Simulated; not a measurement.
# Hybrid functionals on random alloy of the diamond Si-Ge line, x = 0.625 (64 atoms), part 2 of 2

Wanted: a ladder of functionals for random alloy of the diamond Si-Ge line, x = 0.625 (64 atoms) at one geometry.

Kohn-Sham DFT, PBE, PAW (set soft_2), plane waves.

The cell: 24 Si and 40 Ge. The host structure and its lattice constant were typed by rule, without a check against the phase diagram. The Brillouin zone is sampled at Γ only, in a cell whose shortest periodic width is 11 Å.

So far. Step 7 (Functional PBEsol): Forces differ from the reference by 32 meV/Å r.m.s., 8.4 % of their size; the pressure by -2.5 GPa and the gap by -0.075 eV. Step 8 (Functional B3LYP): Forces differ from the reference by 20 meV/Å r.m.s., 5.2 % of their size; the pressure by +0.53 GPa and the gap by +1.1 eV. It took 7.3 min and 24 cycles; the reference's time can't be set against it, since the two runs asked for unlike analyses.

## Step 11: The reference in detail (continued)

Electrostatic potential energy in the ac plane at fractional y = 0.000, with atoms of Si and Ge within 0.2 Å of it. With pseudopotentials it is smooth inside the atoms' cores, unlike the true potential.

Ten even steps from '_' (-38 eV) to '@' (11 eV), each cell a mean:
```
____++%%@@@@@@@@@@@@@@@@@@%%--____..**%%@@@@@@@@@@@@@@@@@@%%==__
==**%%@@@@@@@@@@@@@@@@@@@@@@##++==**%%@@@@@@@@@@@@@@@@@@@@@@##++
@@@@@@@@@@@@@@@@@@@@@@@@@@@@@@@@@@@@@@@@@@@@@@@@@@@@@@@@@@@@@@@@
@@@@@@@@@@@@%%####%%@@@@@@@@@@@@@@@@@@@@@@@@%%####%%@@@@@@@@@@@@
@@@@@@@@@@%%++--::==##@@@@@@@@@@@@@@@@@@@@%%++----==##@@@@@@@@@@
@@@@@@@@@@**--____..++%%@@@@@@@@@@@@@@@@@@##--____..++%%@@@@@@@@
@@@@@@@@@@##==....::**%%@@@@@@@@@@@@@@@@@@##--....::++%%@@@@@@@@
@@@@@@@@@@%%##++++**%%@@@@@@@@@@@@@@@@@@@@%%##++++**%%@@@@@@@@@@
@@@@@@@@@@@@@@@@@@@@@@@@@@@@@@@@@@@@@@@@@@@@@@@@@@@@@@@@@@@@@@@@
##%%@@@@@@@@@@@@@@@@@@@@@@@@%%%%%%%%@@@@@@@@@@@@@@@@@@@@@@@@%%%%
--==##@@@@@@@@@@@@@@@@@@@@%%++::..--##@@@@@@@@@@@@@@@@@@@@%%**--
__..==%%@@@@@@@@@@@@@@@@@@##::______++%%@@@@@@@@@@@@@@@@@@##--__
..::++%%@@@@@@@@@@@@@@@@@@%%--____..**%%@@@@@@@@@@@@@@@@@@##==..
++**%%@@@@@@@@@@@@@@@@@@@@@@##**++**%%@@@@@@@@@@@@@@@@@@@@@@##++
@@@@@@@@@@@@@@@@@@@@@@@@@@@@@@@@@@@@@@@@@@@@@@@@@@@@@@@@@@@@@@@@
@@@@@@@@@@@@%%%%##%%@@@@@@@@@@@@@@@@@@@@@@@@@@%%%%%%@@@@@@@@@@@@
@@@@@@@@@@%%++--::==##@@@@@@@@@@@@@@@@@@@@%%**----==##@@@@@@@@@@
@@@@@@@@@@##--____..++%%@@@@@@@@@@@@@@@@@@##--____..++%%@@@@@@@@
@@@@@@@@@@##==....::++%%@@@@@@@@@@@@@@@@@@##--..__::++%%@@@@@@@@
@@@@@@@@@@@@##++++**%%@@@@@@@@@@@@@@@@@@@@%%##++==**%%@@@@@@@@@@
@@@@@@@@@@@@@@@@@@@@@@@@@@@@@@@@@@@@@@@@@@@@@@%%%%@@@@@@@@@@@@@@
%%%%@@@@@@@@@@@@@@@@@@@@@@@@%%%%%%%%@@@@@@@@@@@@@@@@@@@@@@@@@@%%
::==##@@@@@@@@@@@@@@@@@@@@%%**--::==##@@@@@@@@@@@@@@@@@@@@%%**--
____==%%@@@@@@@@@@@@@@@@@@##::______++%%@@@@@@@@@@@@@@@@@@##--__
```
Columns run along a (11.3 Å; values clipped at the 3rd and 97th percentile), rows up along c (11.3 Å). Atoms in or near the plane, at fractional coordinates: Si at (0.00, 0.00), Ge at (0.25, 0.25), Ge at (0.00, 0.50), Ge at (0.25, 0.75), Si at (0.50, 0.00), Ge at (0.75, 0.25), Si at (0.50, 0.50), Ge at (0.75, 0.75).

Valence density in the ac plane at fractional y = 0.000, with atoms of Si and Ge within 0.2 Å of it. It is the smooth field of the valence electrons, not physical close to the nuclei.

Values in e/Å³, 13 rows by 16 columns, each cell a mean:
```
 0  0  0  0  0  0  0  0  0  0  0  0  0  0  0  0
 0  0  0  0  0  0  0  0  0  0  0  0  0  0  0  0
 0  0  0  4  6  0  0  0  0  0  0  4  6  0  0  0
 0  0  0  7 11  0  0  0  0  0  0  7 12  0  0  0
 0  0  0  0  0  0  0  0  0  0  0  0  0  0  0  0
 2  0  0  0  0  0  0  0  0  0  0  0  0  0  0  1
17  1  0  0  0  0  0  0  0  0  0  0  0  0  0  7
 1  0  0  0  0  0  0  0  0  0  0  0  0  0  0  0
 0  0  0  0  1  0  0  0  0  0  0  0  1  0  0  0
 0  0  0  9 16  1  0  0  0  0  0  9 16  1  0  0
 0  0  0  1  2  0  0  0  0  0  0  1  2  0  0  0
 0  0  0  0  0  0  0  0  0  0  0  0  0  0  0  0
 0  0  0  0  0  0  0  0  0  0  0  0  0  0  0  0
```
Columns run along a (11.3 Å), rows up along c (11.3 Å). Atoms in or near the plane, at fractional coordinates: Si at (0.00, 0.00), Ge at (0.25, 0.25), Ge at (0.00, 0.50), Ge at (0.25, 0.75), Si at (0.50, 0.00), Ge at (0.75, 0.25), Si at (0.50, 0.50), Ge at (0.75, 0.75).

Mean Löwdin charges: Ge +0.00, Si +0.07 e. Charges this small depend on the projection, at times even in sign. The charge on Ge changes by +0.019 e for each Ge neighbour that takes the place of another kind, on average. Just under the Fermi level the largest share is Ge p (65 % of the projected weight), just over it Ge s (40 % of the projected weight).

## Step 12: Local order

Bonds and neighbours are counted at the geometry of the runs.

Density 4.12 g/cm³, 22.56 Å³ an atom.

Pair distribution functions g(r), in bins of 0.2 Å:

```csv
r (Å),total,Ge-Ge,Ge-Si,Si-Si
2.30,0.15,0.13,0.21,0.00
2.50,5.83,6.11,5.34,6.65
2.70,0.00,0.00,0.00,0.00
2.90,0.00,0.00,0.00,0.00
3.10,0.00,0.00,0.00,0.00
3.30,0.00,0.00,0.00,0.00
3.50,0.00,0.00,0.00,0.00
3.70,0.00,0.00,0.00,0.00
3.90,3.73,3.81,3.75,3.42
4.10,3.01,2.79,3.21,2.95
4.30,0.00,0.00,0.00,0.00
4.50,0.00,0.00,0.00,0.00
4.70,4.90,4.97,4.79,5.10
4.90,0.00,0.00,0.00,0.00
5.10,0.00,0.00,0.00,0.00
5.30,0.00,0.00,0.00,0.00
5.50,0.06,0.05,0.06,0.13
5.70,1.62,1.80,1.36,2.00
5.90,0.00,0.00,0.00,0.00
6.10,2.70,2.63,2.77,2.63
6.30,0.14,0.19,0.11,0.15
6.50,0.00,0.00,0.00,0.00
6.70,0.00,0.00,0.00,0.00
6.90,4.47,4.20,4.95,3.67
7.10,0.02,0.00,0.05,0.00
7.30,2.63,2.64,2.66,2.52
7.50,0.04,0.00,0.05,0.07
7.70,0.00,0.00,0.00,0.00
```

Bonds by pair of elements; cutoffs follow the first minimum of g(r), held within bounds set by covalent radii, and pairs that aren't listed don't count as bonded:

```csv
pair A-B,cutoff (Å),bonds,mean length (Å),spread (Å),shortest (Å),B about A,A about B
Ge-Ge,2.88,52,2.44,0.025,2.35,2.6,2.6
Ge-Si,2.88,56,2.45,0.029,2.38,1.4,2.33
Si-Si,2.88,20,2.45,0.023,2.41,1.67,1.67
```

How many atoms have how many bonded neighbours:

```csv
element,mean,4
Ge,4,40
Si,4,24
```

Rings of the network by King's shortest-path rule, up to 12 atoms, one path for each pair of neighbours; H, halogens, alkali and alkaline-earth atoms are left out, and the last column divides by all other atoms, bonded or not:

```csv
ring size (atoms),rings,per network atom
6,126,1.97
```

For some of the pairs, g(r) has its first main peak near 2.44 Å (Ge-Ge), 2.45 Å (Ge-Si) and 2.44 Å (Si-Si). By these cutoffs all Ge atoms have 4 and all Si atoms have 4 bonded neighbours. All rings counted have 6 atoms.

A closer look about Ge23, which bears the longest force: 8 atoms, nearest first, numbered in the order of the input, with positions taken from that point.

```csv
atom,x,y,z,distance (Å),bonds,Löwdin charge (e),Fx,Fy,Fz (eV/Å)
Ge23,0.00,0.00,0.00,0.00,4,-0.02,-0.87,-0.89,-0.90
Ge24,1.36,1.35,1.36,2.35,4,-0.01,1.21,0.53,0.62
Si18,-1.44,-1.47,1.36,2.47,4,0.08,-0.22,0.24,-0.13
Si30,1.40,-1.44,-1.43,2.47,4,0.04,0.11,-0.20,-0.28
Si28,-1.44,1.39,-1.45,2.47,4,0.09,-0.02,0.00,0.32
Ge5,-0.03,2.79,2.80,3.95,4,-0.01,-0.13,0.65,-0.57
Si33,2.80,2.80,-0.06,3.95,4,0.08,0.24,-0.30,0.04
Si1,-2.82,2.78,-0.05,3.96,4,0.06,-0.09,0.21,-0.10
```

The column of bonds counts only the pairs Ge-Ge within 2.88 Å, Ge-Si within 2.88 Å, Si-Si within 2.88 Å; other neighbours, such as metal atoms beside each other in a compound, aren't counted, and periodic images can show an atom twice.

## Step 13: What came out

```json
{
 "free energy per atom": "-2922.6355 eV/atom",
 "density": "4.117 g/cm³",
 "pressure": "-0.1026 GPa",
 "r.m.s. force component": "0.3859 eV/Å",
 "gap (highest filled to lowest empty level)": "0.3545 eV",
 "wall time of the 7 DFT runs": "26 min"
}
```

What this shows: In order of size, the gap is 0.208 eV (LDA), 0.279 eV (PBEsol), 0.354 eV (PBE), 0.630 eV (r2SCAN), 1.06 eV (HSE06), 1.46 eV (B3LYP) and 1.73 eV (PBE0). Among the changes of functional, dispersion, potentials or spin set against this reference, functional LDA moves the forces most, by 52 meV/Å r.m.s. (13 %). The gap changes by +0.71 eV with HSE06.

The highest filled and lowest empty levels differ by 0.354 eV at Γ alone; the mesh holds the band edges only if they fold onto it, so the gap at this level can be narrower or closed, while semilocal functionals tend to narrow gaps against experiment. With the cutoffs above, all Ge atoms have 4 and all Si atoms have 4 bonded neighbours.

**Limits.** The geometry was built by rule, was displaced at random and isn't relaxed at this level: its force components are 0.39 eV/Å r.m.s.

Measured cost of this study's runs, whether or not they are used above (SCF and DOS, Si3Ge5, 64 atoms, k-mesh 1×1×1), all on 4 threads of Arm Neoverse V1, shared host:

| level | cutoff | wall time |
| --- | --- | --- |
| PBE | 420 eV | 25 s |
| HSE06 | 420 eV | 8.3 min |
| r2SCAN | 500 eV | 63 s |
| LDA | 420 eV | 21 s |
| PBE0 | 420 eV | 8.7 min |
| PBEsol | 420 eV | 23 s |
| B3LYP | 420 eV | 7.3 min |

[Logs are printed without paths, hosts, clocks, repeated set-up lines and the standing remarks that a program may print on its own settings, such as how far it seeks lower states.]

[Hosts, paths, dates, database ids (printed as entryN), source tags and the programs' standing remarks are cut or masked in the printed files.]
